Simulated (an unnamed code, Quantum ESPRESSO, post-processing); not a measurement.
# Screening and band shifts of 1T-CaBr2, 1 layer, part 5 of 6

How does 1T-CaBr2, 1 layer respond to a gate-like field without added charge?

Quantum ESPRESSO 7.5; plane-wave DFT, PBE, GBRV ultrasoft pseudopotentials; geometry and cross-check by the unnamed code with PAW datasets.

So far. Step 13 (Bands along a path: field 0.3 V/Å): Upper empty bands that drop with the field can be states of the vacuum, held by the sawtooth; they depend on the cell's width. Step 13 (Bands along a path: field 0.3 V/Å): Along this path the valence top lies at Γ and the conduction bottom at M.

## (14) Density by pp.x

plot_num = 0 writes the valence density.

Contents of f0.rho.in:

```
&inputpp
  prefix = 'f0'
  outdir = './out'
  filplot = 'f0.rho.dat'
  plot_num = 0
/
```

Launch:

```console
$ OMP_NUM_THREADS=1 mpirun -n 4 pp.x -in f0.rho.in > f0.rho.out
```

Numbers of over 12 decimals in the logs are rounded to 6 here.

Output:

```text
[banner, memory and clock lines left out]
Program POST-PROC v.7.5 starts

          URL

     ./out/f0.save/

     IMPORTANT: XC functional enforced from input :
     Exchange-correlation= PBE
                           (   1   4   3   4   0   0   0)
     Any further DFT definition will be discarded
     Please, verify this is what you really want

     negative rho (up, down):  4.906E-05 0.000E+00

     Adding external electric field

     Computed dipole along edir(3) :
        Dipole                0.0000 Ry au,          0.0000 Debye
        Dipole field          0.0000 Ry au,

        Potential amp.       -0.0000 Ry
        Total length         36.3261 bohr

     Calling punch_plot, plot_num =   0
     Writing data to file  f0.rho.dat
     Message from routine chdens:
     namelist plot not found or invalid, exiting
```

Read from the output:

| Property | Result |
| --- | --- |
| electrons by integration | 24.00 e |

The valence density, planar mean oscillates, so the rows of the table below give means over windows of 0.5 Å about each position, cut where the curve ends. Its maxima inside the range that stand out by 2 % of the span (Å: e/Å³): 8.45: 0.294, 10.01: 0.512, 11.57: 0.294. Its minima: 9.23: 0.248, 10.79: 0.248.

Mean over planes. Valence density, planar mean against z; means over each step:

```csv
z (Å),"valence density, planar mean (e/Å³)"
5.0,4.1e-5
5.5,2.0e-4
6.0,9.7e-4
6.5,0.00481
7.0,0.0235
7.5,0.102
8.0,0.226
8.5,0.278
9.0,0.260
9.5,0.355
10.0,0.505
10.5,0.366
11.0,0.260
11.5,0.278
12.0,0.231
12.5,0.107
13.0,0.0256
13.5,0.00514
14.0,0.00106
14.5,2.1e-4
15.0,4.4e-5
```

Valence density in the ca plane at fractional y = 0.000, with atoms of Ca within 0.2 Å of it. It is the smooth field of the valence electrons, not physical close to the nuclei.

Values in e/Å³, 6 rows by 16 columns, each cell a mean:
```
0.0 0.0 0.0 0.0 0.0 0.0 0.0 0.1 2.1 1.9 0.1 0.0 0.0 0.0 0.0 0.0
0.0 0.0 0.0 0.0 0.0 0.0 0.0 0.1 0.2 0.2 0.1 0.0 0.0 0.0 0.0 0.0
0.0 0.0 0.0 0.0 0.0 0.0 0.1 0.2 0.1 0.1 0.2 0.1 0.0 0.0 0.0 0.0
0.0 0.0 0.0 0.0 0.0 0.0 0.1 0.2 0.1 0.1 0.2 0.1 0.0 0.0 0.0 0.0
0.0 0.0 0.0 0.0 0.0 0.0 0.0 0.1 0.4 0.4 0.1 0.0 0.0 0.0 0.0 0.0
0.0 0.0 0.0 0.0 0.0 0.0 0.0 0.1 2.6 2.4 0.1 0.0 0.0 0.0 0.0 0.0
```
Columns run along c (16.0 Å, from fractional 0.06 to 0.86 of the cell), rows up along a (4.3 Å). Atoms in or near the plane, at fractional coordinates: Ca at (0.50, 0.00).

The density integrates to 24.000 electrons, as the 24 of the input ask.

## (15) Density by pp.x

Contents of f2.rho.in:

```
&inputpp
  prefix = 'f2'
  outdir = './out'
  filplot = 'f2.rho.dat'
  plot_num = 0
/
```

Launch:

```console
$ OMP_NUM_THREADS=1 mpirun -n 4 pp.x -in f2.rho.in > f2.rho.out
```

## (16) Charge moved by a field of 0.2 V/Å

This step gave:

```
largest charge moved across a plane : 9.17e-4 e/Å²
dipole step                         : -0.8447 eV
```

Planar mean against z:

```csv
z (Å),planar mean (e/Å³)
3.0,4.2e-8
3.5,1.5e-7
4.0,5.3e-7
4.5,1.9e-6
5.0,6.6e-6
5.5,2.2e-5
6.0,6.7e-5
6.5,1.9e-4
7.0,4.5e-4
7.5,6.7e-4
8.0,3.4e-4
8.5,8.6e-5
9.0,-1.2e-4
9.5,-2.5e-4
10.0,3.4e-6
10.5,2.5e-4
11.0,1.3e-4
11.5,-7.9e-5
12.0,-3.3e-4
12.5,-6.8e-4
13.0,-4.5e-4
13.5,-1.9e-4
14.0,-6.5e-5
14.5,-2.0e-5
15.0,-5.8e-6
15.5,-1.6e-6
16.0,-4.1e-7
16.5,-1.1e-7
17.0,-2.7e-8
```

Running integral, electrons below z against z:

```csv
z (Å),"running integral, electrons below z (e/Å²)"
3.5,6.8e-8
4.0,2.4e-7
4.5,8.6e-7
5.0,3.0e-6
5.5,1.0e-5
6.0,3.3e-5
6.5,1.0e-4
7.0,2.7e-4
7.5,5.7e-4
8.0,8.2e-4
8.5,9.1e-4
9.0,8.9e-4
9.5,7.7e-4
10.0,7.3e-4
10.5,8.0e-4
11.0,9.1e-4
11.5,9.0e-4
12.0,7.9e-4
12.5,5.0e-4
13.0,2.2e-4
13.5,7.6e-5
14.0,2.4e-5
14.5,7.0e-6
15.0,1.9e-6
15.5,5.0e-7
16.0,1.3e-7
16.5,3.3e-8
```

## (17) Polarisability from the dipole between 0 and 0.1 V/A

Read from the output:

- change of slope in the vacuum: 0.10000 eV/Å
- polarisability a cell: 5.315 Å³
- sheet polarisability 4πα/A: 4.217 Å

Table of change of the potential energy, second field less first by z:

```csv
z (Å),"change of the potential energy, second field less first (eV)"
0.0,-0.395
0.5,-0.740
1.0,-0.690
1.5,-0.640
2.0,-0.590
2.5,-0.540
3.0,-0.490
3.5,-0.440
4.0,-0.390
4.5,-0.340
5.0,-0.290
5.5,-0.241
6.0,-0.191
6.5,-0.144
7.0,-0.100
7.5,-0.0675
8.0,-0.0482
8.5,-0.0373
9.0,-0.0285
9.5,-0.0168
10.0,-4.1e-4
10.5,0.0160
11.0,0.0277
11.5,0.0365
12.0,0.0471
12.5,0.0659
13.0,0.0985
13.5,0.142
14.0,0.189
14.5,0.238
15.0,0.288
15.5,0.338
16.0,0.388
16.5,0.438
17.0,0.488
17.5,0.538
18.0,0.588
18.5,0.638
19.0,0.688
19.5,0.587
```

## (18) Dipole against field

The dipole along the normal, dipole moment by applied field:

```csv
applied field (V/Å),"dipole along the normal, dipole moment (e·Å)"
0.000,0
0.100,0.0369
0.200,0.0740
0.300,0.111
```

## (19) The same in the unnamed code: field 0.1 V/Å

A second code with its own PAW datasets, on the same atoms.

Level of this step: plane-wave DFT, PBE, unnamed-code PAW (unnamed code).

Contents of input.yaml:

```yaml
crystal:
  lattice:
    - [4.2769134788, 0.0, 0.0]
    - [-2.1384567394, 3.7039157224, 0.0]
    - [0.0, 0.0, 20.0239250432]
  atoms:
    - { symbol: Br, position: [0.6666666667, 0.3333333333, 0.4218533194] }
    - { symbol: Ca, position: [0.0, 0.0, 0.5000000156] }
    - { symbol: Br, position: [0.3333333333, 0.6666666667, 0.578146665] }
kpoints:
  mp_grid: { grid: [6, 6, 1] }
hamiltonian:
  xc: pbe
scf:
  occupations: { method: fermi_dirac, width: 0.054 }
  convergence: { dr2_threshold: 1.0e-09 }
efield:
  axis: 3
  dipole_correction: true
  ramp_position: 0.97
  ramp_width: 0.04
  amplitude: 0.1
output:
  write_potential: true
  write_density: true
  volumetric_format: npy
```

Launch:

```console
$ dft run input.yaml --threads 4 --pin off --max-ram 8192MiB --backend cpu --events-out ev --progress --plain --runs-dir out
```

Output:

```text
[...]
Crystal: 3 atoms, lattice volume = 317.206 Å³
Basis set: ecut = 420 eV, 6205 PW (Γ)
Bands: 16, of which v1, the nominal top of the filled ones, is band 12 counted from 1 (11 counted from 0)
Symmetry: 6 space group operations
k-points: 7 of 36 (time reversal used)
[...]
SCF iter   9: F=-7389.426261 eV  HF=-7389.426261 eV  |F-HF|=2.76e-10  |Δ(HF+E_count)|=   4.78e-9  Δρ=3.53e-7  dr2=3.71e-10  ethr=4.17e-12  p=0.037 e·Å  D=2.11e-2 V/Å  ΔV_dip=-0.42 eV  dr2_dipole=3.69e-12  V_vac-E_F(+/−)=5.73/4.31 eV  ⟨swp⟩=4.1  Hψ=381  notcnv=0
SCF 1 converged in 9 iterations: F = -7389.426261 eV  dr2 = 3.71e-10
[...]
WARN: The output density's exchange-correlation potential varies sharply where the density is thin. Do not read a vacuum level from v_tot or v_xc, or from such a field of the output density. On a cell that repeats whose density bears no net charge and no dipole along the vacuum's axis use v_es (v_loc + v_h of the components); under efield.dipole_correction with no amplitude use v_es + v_field, which holds any externa [...]
SCF converged after 9 iterations
Free energy (F): -7389.426261 eV
[...]
Internal energy: -7389.426261 eV  (E = F + TS)
E sigma→0 (E₀):  -7389.426261 eV
Fermi energy:    -2.134708 eV
Dipole field:    D = 0.021096 V/Å  (p = 0.036981 e·Å, saw-weighted, corrected)
Work function:   not extracted (applied field tilts the vacuum); planar V_es + V_field profile in the machine report
[...]
--- Band table (eV; the first three rows and the last of 7) ---
  k-point 0: bands = [... 8 lower, -5.3761, -4.7950, -4.6751, -4.6751, 0.5986, 1.0504, 1.0504, 1.4878]
  k-point 1: bands = [... 8 lower, -5.3710, -5.1126, -4.8051, -4.6811, 0.7838, 1.3110, 1.3410, 1.5324]
  k-point 2: bands = [... 8 lower, -5.4189, -5.3469, -5.0575, -4.8174, 0.4847, 1.7301, 1.8114, 2.0361]
  k-point 6: bands = [... 8 lower, -5.9974, -5.3915, -5.1687, -5.1151, 1.3239, 1.5013, 1.5029, 2.5113]
```

The job ended after 1.3 s (4 threads; peak memory 0.41 GiB; 4.6 s of CPU time).

Read from the output:

```
free energy             : -7389.4263 eV
Fermi energy            : -2.135 eV
gap by band count       : 5.021 eV
dipole along the normal : 0.03698 e·Å
```

At 0.1 V/Å the unnamed code's dipole is 0.0370 e Å against 0.0369 from pw.x.

## (20) Cross-check with the unnamed code: field -0.1 V/Å

input.yaml is the input of step 19 with these lines changed:

```diff
@@ -21,3 +21,3 @@
   ramp_width: 0.04
-  amplitude: 0.1
+  amplitude: -0.1
 output:
```

Output:

```text
[...]
Crystal: 3 atoms, lattice volume = 317.206 Å³
Basis set: ecut = 420 eV, 6205 PW (Γ)
Bands: 16, of which v1, the nominal top of the filled ones, is band 12 counted from 1 (11 counted from 0)
Symmetry: 6 space group operations
k-points: 7 of 36 (time reversal used)
[...]
--- Band table (eV; the first three rows and the last of 7) ---
  k-point 0: bands = [... 8 lower, -5.4077, -4.8266, -4.7067, -4.7067, 0.5670, 1.0188, 1.0188, 1.4564]
  k-point 1: bands = [... 8 lower, -5.4026, -5.1442, -4.8367, -4.7127, 0.7522, 1.2794, 1.3094, 1.5008]
  k-point 2: bands = [... 8 lower, -5.4505, -5.3785, -5.0891, -4.8490, 0.4531, 1.6985, 1.7798, 2.0045]
  k-point 6: bands = [... 8 lower, -6.0290, -5.4231, -5.2003, -5.1467, 1.2924, 1.4697, 1.4713, 2.4797]
[key lines of the parts left out:]
SCF converged after 9 iterations
Free energy (F): -7389.426261 eV
Fermi energy:    -2.166307 eV
Dipole field:    D = -0.021095 V/Å  (p = -0.036979 e·Å, saw-weighted, corrected)
```

It took 1.2 s on 4 threads; peak memory 0.42 GiB.

Read from the output:

```
Fermi energy            : -2.166 eV
dipole along the normal : -0.03698 e·Å
```

## (21) Dipole against field, the unnamed code

The dipole along the normal, dipole moment by applied field:

```csv
applied field (V/Å),"dipole along the normal, dipole moment (e·Å)"
-0.1000,-0.0370
0.0000,2.8e-7
0.1000,0.0370
```

[end of part 5 of 6]

[Logs are printed without paths, hosts, clocks, repeated set-up lines and the standing remarks that a program may print on its own settings, such as how far it seeks lower states.]

[Hosts, paths, dates, database ids (printed as entryN), source tags and the programs' standing remarks are cut or masked in the printed files.]

[Maps of the electrostatic potential energy from the unnamed code leave out the sawtooth potential of an applied field or a dipole correction, so their vacuum need not be flat; planar profiles and work functions include it.]
